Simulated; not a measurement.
# Amorphous Li3PO4: valence band and core levels, part 4 of 7

Aim: make a small model of amorphous Li3PO4 and see how disorder spreads its core levels and valence spectrum.

DFT, PBE, plane-wave PAW, default files, scalar-relativistic.

So far. Step 4 (Dynamics at 1320 K): Beyond half the shortest lattice vector, 3.5 Å, g(r) counts periodic images.

## (5) Dynamics at 300 K

A short run with the thermostat set to 300 K, starting from rest and too brief to equilibrate, lets it settle further; the cutoff and mesh are cut down, since only a plausible structure is wanted.

input.yaml

```yaml
crystal:
  lattice:
    - [7.0445875926, 0.0, 0.0]
    - [0.0, 7.0445875926, 0.0]
    - [0.0, 0.0, 7.0445875926]
  atoms:
    - { symbol: Li, position: [0.6267955649, 0.6913070564, 0.7015352547] }
    - { symbol: Li, position: [0.2691354594, 0.2956234975, 0.7641030601] }
    - { symbol: Li, position: [0.0755492031, 0.7742692549, 1.0265557495] }
    - { symbol: Li, position: [0.1657699964, 0.1590129482, 0.2713666052] }
    - { symbol: Li, position: [0.0242317766, 0.4840583828, 0.4702151448] }
    - { symbol: Li, position: [0.7139377799, 0.9558667571, 0.5112994742] }
    - { symbol: Li, position: [0.7654197074, 0.6992909809, 0.1946278716] }
    - { symbol: Li, position: [-0.2057299855, 0.1507580513, 0.2066000598] }
    - { symbol: Li, position: [0.5664088916, 0.4645822282, 1.03023955] }
    - { symbol: Li, position: [0.9513806105, 0.0432509935, 0.9201417267] }
    - { symbol: Li, position: [0.3949030315, 0.8508201375, 0.223565751] }
    - { symbol: Li, position: [0.7570106351, 0.2615905469, 0.6901431309] }
    - { symbol: P, position: [0.4964916257, 0.4067641165, 0.4554729918] }
    - { symbol: P, position: [0.4282799956, 0.9352501652, -0.109230984] }
    - { symbol: P, position: [0.1287447454, 0.8429985327, 0.5446372911] }
    - { symbol: P, position: [0.9214999516, 0.4782623732, 0.9324000513] }
    - { symbol: O, position: [0.3416280314, 0.1277161938, -0.0511513893] }
    - { symbol: O, position: [0.7652016627, 0.6900889664, 0.4502784996] }
    - { symbol: O, position: [0.0854424773, 0.5073325847, 0.0759551909] }
    - { symbol: O, position: [0.6090500778, -0.04969773, 0.7686853408] }
    - { symbol: O, position: [-0.0237295011, 0.9555801068, 0.1598213103] }
    - { symbol: O, position: [0.3216976643, 0.4065812538, 0.344326034] }
    - { symbol: O, position: [0.8086603343, 0.306217992, -0.0282311527] }
    - { symbol: O, position: [0.2765946355, 0.8211738935, 0.7706331397] }
    - { symbol: O, position: [0.0022666225, 0.022593761, 0.6280223528] }
    - { symbol: O, position: [0.3032869346, -0.0587232372, 0.4415811025] }
    - { symbol: O, position: [0.5007394328, 0.4167827292, 0.6810720099] }
    - { symbol: O, position: [0.5724327713, 0.6413989229, 0.3986583234] }
    - { symbol: O, position: [0.7614069865, 0.6354233119, 0.9466019124] }
    - { symbol: O, position: [0.6634764795, 0.2691267037, 0.3842301381] }
    - { symbol: O, position: [0.0121754965, 0.4651430206, 0.7311868732] }
    - { symbol: O, position: [0.0247559059, 0.1802107387, 0.4836564775] }
kpoints:
  mp_grid: { grid: [1, 1, 1] }
scf:
  occupations: { method: fermi_dirac, width: 0.1 }
  n_extra_bands: 22
hamiltonian:
  xc: pbe
  pseudopotentials: { kind: paw }
output:
  forces: true
basis:
  ecutwfc: 320
md:
  timestep: 1.5
  n_steps: 80
  ensemble: nvt_langevin
  temperature: 300
  seed: 1
```

The run is started by

```sh
$ dft run input.yaml --threads 3 --pin off --max-ram 8192MiB --backend cpu --events-out ev --progress --plain --runs-dir out
```

Numbers of over 12 decimals in the logs are rounded to 6 here.

Output:

```text
[...]
Crystal: 32 atoms, lattice volume = 349.596 Å³
Basis set: ecut = 320 eV, 4553 PW (Γ), exchange–correlation on 90×90×90 points (8 copies of the dense FFT grid, shifted against one another)
Bands: 98, of which v1, the nominal top of the filled ones, is band 76 counted from 1 (75 counted from 0)
Symmetry: 1 space group operations
k-points: 1
[...]
SCF iter   1: F=—  HF=-14569.437024 eV  |F-HF|=—  |Δ(HF+E_count)|=         —  Δρ=1.22e-2  dr2=2.10e-1  ethr=1.77e-3  ⟨swp⟩=8.0  Hψ=478  notcnv=0  defer=9
[...]
SCF iter  11: F=-14569.435243 eV  HF=-14569.435243 eV  |F-HF|=5.42e-9  |Δ(HF+E_count)|=   4.68e-8  Δρ=2.20e-6  dr2=1.55e-8  ethr=2.11e-11  ⟨swp⟩=5.0  Hψ=315  notcnv=0
SCF 1 converged in 11 iterations: F = -14569.435243 eV  dr2 = 1.55e-8
[...]
md step     0: t =     0.00 fs  T =     0.0 K  F+E_penalty+E_count = -14569.43524299 eV  E_kin = 0.000000 eV  (11 SCF iters)
[...]
SCF iter   7: F=-14569.511881 eV  HF=-14569.511881 eV  |F-HF|=4.04e-10  |Δ(HF+E_count)|=   2.34e-8  Δρ=2.85e-6  dr2=2.39e-8  ethr=2.11e-11  ⟨swp⟩=5.0  Hψ=317  notcnv=0
SCF 2 converged in 7 iterations: F = -14569.511881 eV  dr2 = 2.39e-8
md step     1: t =     1.50 fs  T =    24.7 K  F+E_penalty+E_count = -14569.51188114 eV  E_kin = 0.102170 eV  (7 SCF iters)
[...]
SCF iter   9: F=-14569.739366 eV  HF=-14569.739366 eV  |F-HF|=9.82e-10  |Δ(HF+E_count)|=   1.81e-8  Δρ=1.69e-6  dr2=9.74e-9  ethr=2.11e-11  ⟨swp⟩=5.0  Hψ=288  notcnv=0
SCF 3 converged in 9 iterations: F = -14569.739366 eV  dr2 = 9.74e-9
md step     2: t =     3.00 fs  T =    91.1 K  F+E_penalty+E_count = -14569.73936615 eV  E_kin = 0.376809 eV  (9 SCF iters)
[... from here on, the SCF cycles and remarks between the steps are left out ...]
md step     3: t =     4.50 fs  T =   163.2 K  F+E_penalty+E_count = -14570.05744102 eV  E_kin = 0.674939 eV  (9 SCF iters)
md step     4: t =     6.00 fs  T =   258.3 K  F+E_penalty+E_count = -14570.39001213 eV  E_kin = 1.068526 eV  (9 SCF iters)
md step     5: t =     7.50 fs  T =   331.4 K  F+E_penalty+E_count = -14570.67686957 eV  E_kin = 1.370899 eV  (7 SCF iters)
md step     6: t =     9.00 fs  T =   367.8 K  F+E_penalty+E_count = -14570.87840207 eV  E_kin = 1.521325 eV  (7 SCF iters)
md step     7: t =    10.50 fs  T =   392.0 K  F+E_penalty+E_count = -14570.99889419 eV  E_kin = 1.621465 eV  (7 SCF iters)
md step     8: t =    12.00 fs  T =   394.8 K  F+E_penalty+E_count = -14571.05723644 eV  E_kin = 1.632963 eV  (7 SCF iters)
md step     9: t =    13.50 fs  T =   435.3 K  F+E_penalty+E_count = -14571.09262621 eV  E_kin = 1.800617 eV  (7 SCF iters)
md step    10: t =    15.00 fs  T =   463.0 K  F+E_penalty+E_count = -14571.14581259 eV  E_kin = 1.915150 eV  (9 SCF iters)
md step    11: t =    16.50 fs  T =   485.4 K  F+E_penalty+E_count = -14571.24221807 eV  E_kin = 2.007883 eV  (7 SCF iters)
md step    12: t =    18.00 fs  T =   500.0 K  F+E_penalty+E_count = -14571.37444562 eV  E_kin = 2.067954 eV  (7 SCF iters)
md step    13: t =    19.50 fs  T =   520.0 K  F+E_penalty+E_count = -14571.51208761 eV  E_kin = 2.150811 eV  (7 SCF iters)
md step    14: t =    21.00 fs  T =   572.2 K  F+E_penalty+E_count = -14571.62595666 eV  E_kin = 2.366877 eV  (7 SCF iters)
md step    15: t =    22.50 fs  T =   597.1 K  F+E_penalty+E_count = -14571.69523653 eV  E_kin = 2.469668 eV  (7 SCF iters)
md step    16: t =    24.00 fs  T =   567.1 K  F+E_penalty+E_count = -14571.71573514 eV  E_kin = 2.345785 eV  (7 SCF iters)
md step    17: t =    25.50 fs  T =   559.2 K  F+E_penalty+E_count = -14571.70091378 eV  E_kin = 2.313114 eV  (7 SCF iters)
md step    18: t =    27.00 fs  T =   531.6 K  F+E_penalty+E_count = -14571.66581199 eV  E_kin = 2.198860 eV  (7 SCF iters)
md step    19: t =    28.50 fs  T =   520.9 K  F+E_penalty+E_count = -14571.62151355 eV  E_kin = 2.154681 eV  (7 SCF iters)
md step    20: t =    30.00 fs  T =   497.3 K  F+E_penalty+E_count = -14571.56697096 eV  E_kin = 2.056803 eV  (9 SCF iters)
md step    21: t =    31.50 fs  T =   488.4 K  F+E_penalty+E_count = -14571.49528693 eV  E_kin = 2.020327 eV  (7 SCF iters)
md step    22: t =    33.00 fs  T =   465.1 K  F+E_penalty+E_count = -14571.42652472 eV  E_kin = 1.923789 eV  (7 SCF iters)
md step    23: t =    34.50 fs  T =   454.7 K  F+E_penalty+E_count = -14571.39954278 eV  E_kin = 1.880780 eV  (7 SCF iters)
md step    24: t =    36.00 fs  T =   440.3 K  F+E_penalty+E_count = -14571.44059763 eV  E_kin = 1.821325 eV  (7 SCF iters)
md step    25: t =    37.50 fs  T =   471.9 K  F+E_penalty+E_count = -14571.54950841 eV  E_kin = 1.951987 eV  (7 SCF iters)
md step    26: t =    39.00 fs  T =   508.8 K  F+E_penalty+E_count = -14571.70670904 eV  E_kin = 2.104752 eV  (7 SCF iters)
md step    27: t =    40.50 fs  T =   547.8 K  F+E_penalty+E_count = -14571.87902262 eV  E_kin = 2.265964 eV  (7 SCF iters)
md step    28: t =    42.00 fs  T =   584.1 K  F+E_penalty+E_count = -14572.02471653 eV  E_kin = 2.416077 eV  (7 SCF iters)
md step    29: t =    43.50 fs  T =   590.5 K  F+E_penalty+E_count = -14572.12402527 eV  E_kin = 2.442549 eV  (7 SCF iters)
md step    30: t =    45.00 fs  T =   566.1 K  F+E_penalty+E_count = -14572.17707270 eV  E_kin = 2.341628 eV  (10 SCF iters)
md step    31: t =    46.50 fs  T =   562.6 K  F+E_penalty+E_count = -14572.20519434 eV  E_kin = 2.327068 eV  (6 SCF iters)
md step    32: t =    48.00 fs  T =   557.6 K  F+E_penalty+E_count = -14572.21855483 eV  E_kin = 2.306328 eV  (6 SCF iters)
md step    33: t =    49.50 fs  T =   529.3 K  F+E_penalty+E_count = -14572.20853379 eV  E_kin = 2.189503 eV  (7 SCF iters)
md step    34: t =    51.00 fs  T =   515.5 K  F+E_penalty+E_count = -14572.17881586 eV  E_kin = 2.132447 eV  (7 SCF iters)
md step    35: t =    52.50 fs  T =   509.5 K  F+E_penalty+E_count = -14572.13813334 eV  E_kin = 2.107335 eV  (6 SCF iters)
md step    36: t =    54.00 fs  T =   502.4 K  F+E_penalty+E_count = -14572.09486446 eV  E_kin = 2.078070 eV  (7 SCF iters)
md step    37: t =    55.50 fs  T =   490.2 K  F+E_penalty+E_count = -14572.05917426 eV  E_kin = 2.027641 eV  (7 SCF iters)
md step    38: t =    57.00 fs  T =   484.9 K  F+E_penalty+E_count = -14572.03814209 eV  E_kin = 2.005904 eV  (7 SCF iters)
md step    39: t =    58.50 fs  T =   484.0 K  F+E_penalty+E_count = -14572.01814541 eV  E_kin = 2.001946 eV  (7 SCF iters)
[...]
md step    63: t =    94.50 fs  T =   374.5 K  F+E_penalty+E_count = -14572.46617116 eV  E_kin = 1.549042 eV  (7 SCF iters)
md step    64: t =    96.00 fs  T =   368.3 K  F+E_penalty+E_count = -14572.41350866 eV  E_kin = 1.523491 eV  (7 SCF iters)
md step    65: t =    97.50 fs  T =   351.5 K  F+E_penalty+E_count = -14572.37669832 eV  E_kin = 1.453756 eV  (7 SCF iters)
md step    66: t =    99.00 fs  T =   338.1 K  F+E_penalty+E_count = -14572.36548059 eV  E_kin = 1.398515 eV  (7 SCF iters)
md step    67: t =   100.50 fs  T =   332.9 K  F+E_penalty+E_count = -14572.38729611 eV  E_kin = 1.376839 eV  (7 SCF iters)
md step    68: t =   102.00 fs  T =   349.5 K  F+E_penalty+E_count = -14572.44788681 eV  E_kin = 1.445550 eV  (7 SCF iters)
md step    69: t =   103.50 fs  T =   353.9 K  F+E_penalty+E_count = -14572.53340022 eV  E_kin = 1.464021 eV  (6 SCF iters)
md step    70: t =   105.00 fs  T =   356.6 K  F+E_penalty+E_count = -14572.62552318 eV  E_kin = 1.475103 eV  (9 SCF iters)
md step    71: t =   106.50 fs  T =   372.9 K  F+E_penalty+E_count = -14572.71958917 eV  E_kin = 1.542421 eV  (7 SCF iters)
md step    72: t =   108.00 fs  T =   396.7 K  F+E_penalty+E_count = -14572.80552342 eV  E_kin = 1.640951 eV  (7 SCF iters)
md step    73: t =   109.50 fs  T =   406.3 K  F+E_penalty+E_count = -14572.87037055 eV  E_kin = 1.680662 eV  (7 SCF iters)
SCF iter   1: F=—  HF=-14572.909559 eV  |F-HF|=—  |Δ(HF+E_count)|=         —  Δρ=4.54e-4  dr2=3.13e-4  ethr=1.58e-6  ⟨swp⟩=3.0  Hψ=255  notcnv=0  defer=15
[...]
SCF iter   7: F=-14572.909317 eV  HF=-14572.909317 eV  |F-HF|=2.55e-10  |Δ(HF+E_count)|=   9.72e-9  Δρ=1.91e-6  dr2=1.09e-8  ethr=2.11e-11  ⟨swp⟩=5.0  Hψ=314  notcnv=0
SCF 75 converged in 7 iterations: F = -14572.909317 eV  dr2 = 1.09e-8
md step    74: t =   111.00 fs  T =   397.3 K  F+E_penalty+E_count = -14572.90931725 eV  E_kin = 1.643511 eV  (7 SCF iters)
SCF iter   1: F=—  HF=-14572.934915 eV  |F-HF|=—  |Δ(HF+E_count)|=         —  Δρ=4.95e-4  dr2=4.30e-4  ethr=2.06e-6  ⟨swp⟩=4.0  Hψ=263  notcnv=0  defer=15
[...]
SCF iter   2: F=—  HF=-14572.934834 eV  |F-HF|=—  |Δ(HF+E_count)|=   8.05e-5  Δρ=1.92e-4  dr2=7.63e-5  ethr=2.83e-7  ⟨swp⟩=2.0  Hψ=150  notcnv=0  de
```

Wall time 71 s (3 threads of Intel Xeon at 2.80GHz (Skylake/Cascade Lake), shared host); peak memory 0.41 GiB; 2.7 min of CPU time.

Rows from the run:

```
time (fs)  T (K)  potential (meV/atom)
      0.0      0                   0.0
      7.5    331                 -38.8
     16.5    485                 -56.5
     24.0    567                 -71.3
     31.5    488                 -64.4
     40.5    548                 -76.4
     48.0    558                 -87.0
     55.5    490                 -82.0
     64.5    437                 -76.1
     72.0    493                 -90.0
     79.5    469                 -98.8
     88.5    423                 -98.5
     96.0    368                 -93.1
    103.5    354                 -96.8
    112.5    414                -109.4
    120.0    408                -106.7
```

Mean square displacement at the end: Li 0.35 Å², P 0.12 Å², O 0.18 Å².

Positions (Å) and forces (eV/Å) at 120.0 fs:

```xyz
32
Lattice="7.045 0.000 0.000 0.000 7.045 0.000 0.000 0.000 7.045" Properties=species:S:1:pos:R:3:forces:R:3 pbc="T T T"
Li    4.283    4.832    5.077    0.028    0.436    0.257
Li    1.222    1.956    4.973    0.666    0.354    0.360
Li    0.822    5.228    7.018   -0.086    0.213    0.237
Li    1.330    0.756    1.525   -0.055   -0.344   -0.085
Li    0.197    3.819    3.445    0.095    0.098   -0.232
Li    4.975    6.674    3.591   -0.252    0.529    0.202
Li    5.842    5.139    1.363    0.547    0.198    0.014
Li   -1.009    1.184    1.565   -0.334   -0.292   -0.406
Li    3.684    2.667    6.582    0.264   -0.323   -0.194
Li    5.964   -0.154    6.438   -0.291    0.691   -0.250
Li    2.962    5.518    1.664    0.055    0.007    0.260
Li    5.596    2.057    4.510   -0.254   -0.221    0.458
P     3.460    2.748    3.253    0.738    0.970    1.077
P     2.904    6.877   -0.466    1.947   -0.368   -1.607
P     1.310    6.022    3.995   -0.593   -1.000    1.577
P     6.240    3.345    6.737    0.659   -2.186    0.965
O     2.274    1.277   -0.518    0.456   -0.610    0.157
O     5.259    4.695    3.172   -0.158    0.450   -0.081
O     0.163    3.632    0.894   -0.774   -0.011   -0.566
O     4.241   -0.245    5.620   -1.051    0.338    0.406
O    -0.101    6.581    0.806    0.188    0.369    0.749
O     1.969    2.838    3.036   -0.541   -0.590   -0.269
O     5.545    1.960   -0.204    0.002   -0.598    0.429
O     2.053    5.697    5.617   -0.513    0.909   -1.019
O     0.508    0.315    4.663   -0.462   -0.496   -0.119
O     2.343   -0.449    3.046    0.810    0.281   -0.507
O     3.857    3.116    4.702   -0.410   -1.388   -0.249
O     4.051    4.119    2.490   -0.255    0.418   -0.637
O     5.090    4.341    6.690   -0.504    1.542    0.471
O     4.260    1.577    2.712    0.323   -0.179   -0.078
O     0.000    3.295    5.424    0.441    0.367   -1.482
O    -0.336    0.730    3.505   -0.687    0.438    0.161
```

The pair distribution g(r) has structure finer than the step of the table below, so its rows give means over 0.2 Å, whole bins alone (the curve runs from 0.0308 to 4.90 Å). Peaks (Å: height): O–O 1.51: 2.71, 2.50: 2.97, 3.24: 1.85, 3.48: 1.85; O–Li 2.00: 4.69, 3.98: 1.60, 4.28: 1.92, 4.72: 1.44; O–P 1.51: 17.0, 4.22: 2.52; Li–Li 2.43: 1.98, 2.62: 2.63, 2.87: 2.19, 3.54: 1.75; Li–P 2.56: 2.69, 2.68: 3.60, 2.93: 3.29, 3.48: 2.03.

From the last frames. The pair distribution g(r) by r; means over each step:

```
r (Å)    O–O    O–Li     O–P  Li–Li   Li–P
  1.2      0       0       0      0      0
  1.4  0.348       0    2.19      0      0
  1.6  0.596  0.0128    8.17      0      0
  1.8      0    1.75    1.74      0      0
  2.0      0    3.75       0      0      0
  2.2      0    1.75       0      0      0
  2.4   1.15   0.773   0.276  0.902  0.668
  2.6   2.03   0.764   0.384   2.18   2.56
  2.8  0.978   0.515  0.0132   1.91   1.80
  3.0   1.13   0.468  0.0777   1.22   2.37
  3.2   1.48   0.825   0.490  0.588   1.29
  3.4   1.42   0.759    1.52  0.492   1.29
  3.6  0.593   1.000    1.06   1.23   1.26
  3.8  0.965    1.08    1.06   1.46   1.25
  4.0  0.921    1.37    1.51  0.710   1.08
  4.2  0.967    1.21    1.92  0.977  0.668
  4.4  0.687    1.38   0.793  0.732  0.464
  4.6  0.984    1.20   0.870  0.656  0.546
  4.8  0.778   0.856   0.989   1.08  0.729
```

Beyond half the shortest lattice vector, 3.5 Å, g(r) counts periodic images.

This step gave:

```yaml
free_energy: -14572.8490 eV
fermi_energy: 5.060 eV
gap_by_band_count: 2.461 eV
```

(Continued in part 5 of 7.)

[Logs are printed without paths, hosts, clocks, repeated set-up lines and the standing remarks that a program may print on its own settings, such as how far it seeks lower states.]

[Hosts, paths, dates, database ids (printed as entryN), source tags and the programs' standing remarks are cut or masked in the printed files.]

[Maps of the electrostatic potential energy from the program leave out the sawtooth potential of an applied field or a dipole correction, so their vacuum need not be flat; work functions include it.]
